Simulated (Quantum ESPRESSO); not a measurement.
# Si (6H polytype, cell built by hand): band edges, effective masses and transport, part 6 of 7

How do electrons and holes move in Si (6H polytype, cell built by hand)? Find the band edges, their curvature and the transport coefficients against doping.

Quantum ESPRESSO 7.5; DFT PBEsol, scalar-relativistic, plane waves, GBRV ultrasoft pseudopotentials.

So far, gap on the ground-state mesh (eV): step 2 (a first look on a coarse mesh) 0.449; step 3 (relaxing the structure) 0.465. The relaxed cell has a = 3.835, c = 18.857 Å (conventional setting).

This is not the structure that Si takes at ambient pressure and room temperature (diamond type); it is a model or a phase of other conditions.

## 7. Search between mesh points

An extremum need not lie on a mesh point. Small steps around each candidate give slope and curvature, and a Newton step moves towards the true extremum.

The input, bands.in:

```
 &control
  verbosity = 'high'
    calculation='bands',
    prefix='x',
    outdir='./tmp',
    pseudo_dir='./pseudo',
 /
 &system
  nbnd = 42
    ibrav=0,
    nat=12,
    ntyp=1,
    ecutwfc=40.0,
    ecutrho=240.0,
    occupations='fixed',
 /
 &electrons
  diago_full_acc = .true.
  diago_thr_init = 1.0d-9
    conv_thr=1.0d-12,
    mixing_beta=0.7,
    electron_maxstep=100,
 /
ATOMIC_SPECIES
 Si     28.0850  Si.upf
CELL_PARAMETERS angstrom
     3.834985498    0.000000000    0.000000000
    -1.917492749    3.321194864    0.000000000
     0.000000000    0.000000000   18.856666683
ATOMIC_POSITIONS crystal
 Si     0.000000000   0.000000000   0.687181214
 Si     0.333333333   0.666666667   0.854600798
 Si     0.666666667   0.333333333   0.020801459
 Si     0.000000000   0.000000000   0.187181214
 Si     0.666666667   0.333333333   0.354600798
 Si     0.333333333   0.666666667   0.520801459
 Si     0.000000000   0.000000000   0.812818786
 Si     0.333333333   0.666666667   0.979198541
 Si     0.666666667   0.333333333   0.145399202
 Si     0.000000000   0.000000000   0.312818786
 Si     0.666666667   0.333333333   0.479198541
 Si     0.333333333   0.666666667   0.645399202
K_POINTS crystal
 19
   0.000000000  0.444444444  0.000000000 1
   0.025421947  0.431733471  0.000000000 1
   0.000000000  0.466460497  0.000000000 1
   0.000000000  0.444444444  0.125000000 1
   0.017976031  0.451024129  0.000000000 1
   0.017976031  0.419888729  0.000000000 1
   0.017976031  0.435456429  0.088388348 1
   0.017976031  0.435456429 -0.088388348 1
   0.000000000  0.460012144  0.088388348 1
   0.000000000  0.460012144 -0.088388348 1
  -0.025421947  0.457155418  0.000000000 1
   0.000000000  0.422428392  0.000000000 1
   0.000000000  0.444444444 -0.125000000 1
  -0.017976031  0.437864760  0.000000000 1
  -0.017976031  0.469000160  0.000000000 1
  -0.017976031  0.453432460 -0.088388348 1
  -0.017976031  0.453432460  0.088388348 1
   0.000000000  0.428876745 -0.088388348 1
   0.000000000  0.428876745  0.088388348 1
```

On the command line:

```
OMP_NUM_THREADS=1 mpirun -n 4 pw.x -nk 4 -in bands.in > bands.out
```

Log:

```text
[banner, memory and clock lines left out]
Program PWSCF v.7.5

     Atomic positions and unit cell read from directory:
     ./tmp/x.save/

     Message from routine setup:
     using ibrav=0 with symmetry is DISCOURAGED, use correct ibrav instead

     G-vector sticks info

     bravais-lattice index     =            0
     lattice parameter (alat)  =       7.2471  a.u.
     unit-cell volume          =    1620.7634 (a.u.)^3
     number of atoms/cell      =           12
     number of atomic types    =            1
     number of electrons       =        48.00
     number of Kohn-Sham states=           42
     kinetic-energy cutoff     =      40.0000  Ry
     charge density cutoff     =     240.0000  Ry
     Exchange-correlation= SLA  PW   PSX  PSC
                           (   1   4  10   8   0   0   0)

     celldm(1)=   7.247072  celldm(2)=   0.000000  celldm(3)=   0.000000
     celldm(4)=   0.000000  celldm(5)=   0.000000  celldm(6)=   0.000000

     crystal axes: (cart. coord. in units of alat)
               a(1) = (   1.000000   0.000000   0.000000 )
               a(2) = (  -0.500000   0.866025   0.000000 )
               a(3) = (   0.000000   0.000000   4.917011 )

     reciprocal axes: (cart. coord. in units 2 pi/alat)
               b(1) = (  1.000000  0.577350 -0.000000 )
               b(2) = (  0.000000  1.154701  0.000000 )
               b(3) = (  0.000000 -0.000000  0.203376 )

     PseudoPot. # 1 for Si read from file:
     ./pseudo/Si.upf
     Pseudo is Ultrasoft + core correction, Zval =  4.0
     Using radial grid of  899 points,  6 beta functions with:
                l(1) =   0
                l(2) =   0
                l(3) =   1
                l(4) =   1
                l(5) =   2
                l(6) =   2
     Q(r) pseudized with  8 coefficients,  rinner =    0.900   0.900   0.900
                                                       0.900   0.900

     atomic species   valence    mass     pseudopotential
     Si                4.00    28.08500     Si( 1.00)

     24 Sym. Ops., with inversion, found (12 have fractional translation)

   Cartesian axes

     site n.     atom                  positions (alat units)
         1        Si     tau(   1) = (   0.0000000   0.0000000   3.3788777  )
         2        Si     tau(   2) = (  -0.0000000   0.5773503   4.2020817  )
         3        Si     tau(   3) = (   0.5000000   0.2886751   0.1022810  )
         4        Si     tau(   4) = (   0.0000000   0.0000000   0.9203721  )
         5        Si     tau(   5) = (   0.5000000   0.2886751   1.7435761  )
         6        Si     tau(   6) = (  -0.0000000   0.5773503   2.5607866  )
         7        Si     tau(   7) = (   0.0000000   0.0000000   3.9966391  )
         8        Si     tau(   8) = (  -0.0000000   0.5773503   4.8147302  )
         9        Si     tau(   9) = (   0.5000000   0.2886751   0.7149295  )
        10        Si     tau(  10) = (   0.0000000   0.0000000   1.5381335  )
        11        Si     tau(  11) = (   0.5000000   0.2886751   2.3562246  )
        12        Si     tau(  12) = (  -0.0000000   0.5773503   3.1734351  )

   Crystallographic axes

     site n.     atom                  positions (cryst. coord.)
         1        Si     tau(   1) = (  0.0000000  0.0000000  0.6871812  )
         2        Si     tau(   2) = (  0.3333333  0.6666667  0.8546008  )
         3        Si     tau(   3) = (  0.6666667  0.3333333  0.0208015  )
         4        Si     tau(   4) = (  0.0000000  0.0000000  0.1871812  )
         5        Si     tau(   5) = (  0.6666667  0.3333333  0.3546008  )
         6        Si     tau(   6) = (  0.3333333  0.6666667  0.5208015  )
         7        Si     tau(   7) = (  0.0000000  0.0000000  0.8128188  )
         8        Si     tau(   8) = (  0.3333333  0.6666667  0.9791985  )
         9        Si     tau(   9) = (  0.6666667  0.3333333  0.1453992  )
        10        Si     tau(  10) = (  0.0000000  0.0000000  0.3128188  )
        11        Si     tau(  11) = (  0.6666667  0.3333333  0.4791985  )
        12        Si     tau(  12) = (  0.3333333  0.6666667  0.6453992  )

     number of k points=    19
                       cart. coord. in units 2pi/alat
        k(    1) = (   0.0000000   0.5132002   0.0000000), wk =   0.1052632
        k(    2) = (   0.0254219   0.5132002   0.0000000), wk =   0.1052632
        k(    3) = (   0.0000000   0.5386222   0.0000000), wk =   0.1052632
        k(    4) = (   0.0000000   0.5132002   0.0254219), wk =   0.1052632
        k(    5) = (   0.0179760   0.5311763   0.0000000), wk =   0.1052632
        k(    6) = (   0.0179760   0.4952242   0.0000000), wk =   0.1052632
        [...]

                       cryst. coord.
        k(    1) = (   0.0000000   0.4444444   0.0000000), wk =   0.1052632
        k(    2) = (   0.0254219   0.4317335   0.0000000), wk =   0.1052632
        k(    3) = (   0.0000000   0.4664605   0.0000000), wk =   0.1052632
        k(    4) = (   0.0000000   0.4444444   0.1250000), wk =   0.1052632
        k(    5) = (   0.0179760   0.4510241   0.0000000), wk =   0.1052632
        k(    6) = (   0.0179760   0.4198887   0.0000000), wk =   0.1052632
        [...]

     Dense  grid:   101581 G-vectors     FFT dimensions: (  36,  36, 180)

     Smooth grid:    55505 G-vectors     FFT dimensions: (  30,  30, 144)

     Dynamical RAM for                 wfc:       4.44 MB

     Dynamical RAM for     wfc (w. buffer):       4.44 MB

     Dynamical RAM for           str. fact:       1.55 MB

     Dynamical RAM for           local pot:       0.00 MB

     Dynamical RAM for          nlocal pot:      22.82 MB

     Dynamical RAM for                qrad:       1.24 MB

     Dynamical RAM for          rho,v,vnew:       9.99 MB

     Dynamical RAM for           G-vectors:       6.24 MB

     Dynamical RAM for          h,s,v(r/c):       0.32 MB

     Dynamical RAM for          <psi|beta>:       0.14 MB

     Dynamical RAM for                 psi:       8.87 MB

     Dynamical RAM for                hpsi:       8.87 MB

     Dynamical RAM for                spsi:       8.87 MB

     Dynamical RAM for      wfcinit/wfcrot:       8.92 MB

     Dynamical RAM for           addusdens:      77.89 MB

     The potential is recalculated from file :
     ./tmp/x.save/charge-density

     Starting wfcs are   48 randomized atomic wfcs

     Band Structure Calculation
     Davidson diagonalization with overlap

     Computing kpt #:     1  of     5 on this pool

     Computing kpt #:     2  of     5 on this pool

     Computing kpt #:     3  of     5 on this pool

     Computing kpt #:     4  of     5 on this pool

     Computing kpt #:     5  of     5 on this pool

     ethr =  1.00E-09,  avg # of iterations = 40.9

     End of band structure calculation

          k = 0.0000 0.5132 0.0000 (  6928 PWs)   bands (ev):

    -3.7813  -3.5181  -3.4692  -2.7594  -2.6684  -1.6821  -1.6539  -1.0029
    -0.5959  -0.4166  -0.2525   0.4149   1.9513   2.6313   3.1655   3.3162
     3.3259   3.6082   3.6210   4.0268   4.3932   4.3945   4.5277   4.9742
     6.6937   7.0988   7.1215   7.3965   7.6647   7.9550   8.1418   8.2723
     8.8926   9.4312   9.4595  10.5176  10.7252  10.7429  10.8416  11.5492
    12.0393  13.5024

          k = 0.0254 0.5132 0.0000 (  6930 PWs)   bands (ev):

    -3.7758  -3.5128  -3.4640  -2.7548  -2.6640  -1.6834  -1.6479  -1.0014
    -0.5957  -0.4153  -0.2513   0.4146   1.9535   2.6314   3.1643   3.2712
     3.3139   3.5720   3.5889   3.9950   4.3587   4.3933   4.5327   4.9247
     6.7496   7.1543   7.1751   7.4051   7.6987   8.0024   8.1783   8.3030
     8.8920   9.4513   9.4529  10.3481  10.5974  10.8944  10.9535  11.5665
    12.0413  13.3484

          k = 0.0000 0.5386 0.0000 (  6936 PWs)   bands (ev):

    -3.6500  -3.4295  -3.3530  -2.7452  -2.6283  -1.7745  -1.6052  -1.0304
    -0.6163  -0.5372  -0.4041   0.1951   2.0698   2.5411   3.2576   3.2964
     3.3222   3.5885   3.6015   3.9432   4.3740   4.3757   4.4704   4.9558
     6.6953   7.0722   7.1215   7.3854   7.7180   7.8975   8.0405   8.2175
     8.8381   9.3792   9.4490  10.5362  10.7192  10.7371  10.9779  11.4792
    11.8811  13.5202

          k = 0.0000 0.5132 0.0254 (  6920 PWs)   bands (ev):

    -3.7767  -3.5638  -3.4157  -2.8394  -2.5841  -1.8041  -1.5335  -1.0103
    -0.6020  -0.4644  -0.1917   0.3954   1.9754   2.6172   3.1093   3.3210
     3.3671   3.5457   3.6915   4.0434   4.2833   4.5031   4.5280   4.9621
     6.6981   7.0249   7.1827   7.3527   7.7585   7.8489   8.1070   8.3526
     8.9839   9.4306   9.4825  10.2629  10.4628  11.0272  11.0763  11.3614
    12.2656  13.1201

     [... levels at further points cut ...]
          k = 0.0000 0.4952 0.0180 (  6922 PWs)   bands (ev):

    -3.8864  -3.6384  -3.5282  -2.8507  -2.6568  -1.7639  -1.5395  -0.9448
    -0.5979  -0.2937  -0.0752   0.5791   1.8832   2.6532   3.0845   3.3385
     3.3691   3.5845   3.6880   4.0924   4.3347   4.4903   4.5751   4.9866
     6.6961   7.0610   7.1796   7.3908   7.7010   7.9506   8.1779   8.3737
     8.9942   9.4811   9.4853  10.3214  10.5459  10.9191  10.9436  11.5036
    12.2872  13.2147

     XML data file, pseudopotentials, collected wavefunctions
```

The job ended after 31 s (4 MPI ranks of Arm Neoverse V1, shared host; peak memory 0.15 GiB).

## 8. Locating the extrema

The input, bands.in:

```
 &control
  verbosity = 'high'
    calculation='bands',
    prefix='x',
    outdir='./tmp',
    pseudo_dir='./pseudo',
 /
 &system
  nbnd = 42
    ibrav=0,
    nat=12,
    ntyp=1,
    ecutwfc=40.0,
    ecutrho=240.0,
    occupations='fixed',
 /
 &electrons
  diago_full_acc = .true.
  diago_thr_init = 1.0d-9
    conv_thr=1.0d-12,
    mixing_beta=0.7,
    electron_maxstep=100,
 /
ATOMIC_SPECIES
 Si     28.0850  Si.upf
CELL_PARAMETERS angstrom
     3.834985498    0.000000000    0.000000000
    -1.917492749    3.321194864    0.000000000
     0.000000000    0.000000000   18.856666683
ATOMIC_POSITIONS crystal
 Si     0.000000000   0.000000000   0.687181214
 Si     0.333333333   0.666666667   0.854600798
 Si     0.666666667   0.333333333   0.020801459
 Si     0.000000000   0.000000000   0.187181214
 Si     0.666666667   0.333333333   0.354600798
 Si     0.333333333   0.666666667   0.520801459
 Si     0.000000000   0.000000000   0.812818786
 Si     0.333333333   0.666666667   0.979198541
 Si     0.666666667   0.333333333   0.145399202
 Si     0.000000000   0.000000000   0.312818786
 Si     0.666666667   0.333333333   0.479198541
 Si     0.333333333   0.666666667   0.645399202
K_POINTS crystal
 19
   0.000000000  0.435855255  0.000000000 1
   0.008473982  0.431618264  0.000000000 1
   0.000000000  0.443193939  0.000000000 1
   0.000000000  0.435855255  0.041666667 1
   0.005992010  0.438048483  0.000000000 1
   0.005992010  0.427670017  0.000000000 1
   0.005992010  0.432859250  0.029462783 1
   0.005992010  0.432859250 -0.029462783 1
   0.000000000  0.441044489  0.029462783 1
   0.000000000  0.441044489 -0.029462783 1
  -0.008473982  0.440092246  0.000000000 1
   0.000000000  0.428516571  0.000000000 1
   0.000000000  0.435855255 -0.041666667 1
  -0.005992010  0.433662027  0.000000000 1
  -0.005992010  0.444040494  0.000000000 1
  -0.005992010  0.438851260 -0.029462783 1
  -0.005992010  0.438851260  0.029462783 1
   0.000000000  0.430666022 -0.029462783 1
   0.000000000  0.430666022  0.029462783 1
```

Log:

```text
[banner, memory and clock lines left out]
Program PWSCF v.7.5

     Atomic positions and unit cell read from directory:
     ./tmp/x.save/

     Message from routine setup:
     using ibrav=0 with symmetry is DISCOURAGED, use correct ibrav instead

     G-vector sticks info

     bravais-lattice index     =            0
     lattice parameter (alat)  =       7.2471  a.u.
     unit-cell volume          =    1620.7634 (a.u.)^3
     number of atoms/cell      =           12
     number of atomic types    =            1
     number of electrons       =        48.00
[...]
k = 0.0085 0.5033 0.0000 (  6924 PWs)   bands (ev):

[...]
12.1090  13.4636

          k = 0.0000 0.5118 0.0000 (  6928 PWs)   bands (ev):

[...]
12.0492  13.5010

          k = 0.0000 0.5033 0.0085 (  6925 PWs)   bands (ev):

[...]
12.1411  13.3657

     [... levels at further points cut ...]
          k = 0.0000 0.4973 0.0060 (  6924 PWs)   bands (ev):

[...]
6.6939   7.0996   7.1401   7.4114   7.6522   7.9915   8.1924   8.3346
     8.9460   9.4696   9.4764  10.4733  10.6724  10.7796  10.8062  11.5919
    12.1681  13.3954

     XML data file, pseudopotentials, collected wavefunctions
```

It took 33 s on 4 MPI ranks; peak memory 0.15 GiB; 2.2 min of CPU time.

[end of part 6 of 7]

[Launcher and loader lines and one remark on files are left out of these logs.]

[Logs are printed without paths, hosts, clocks, repeated set-up lines and the standing remarks that a program may print on its own settings, such as how far it seeks lower states.]

[Hosts, paths, dates, database ids (printed as entryN), source tags and the programs' standing remarks are cut or masked in the printed files.]
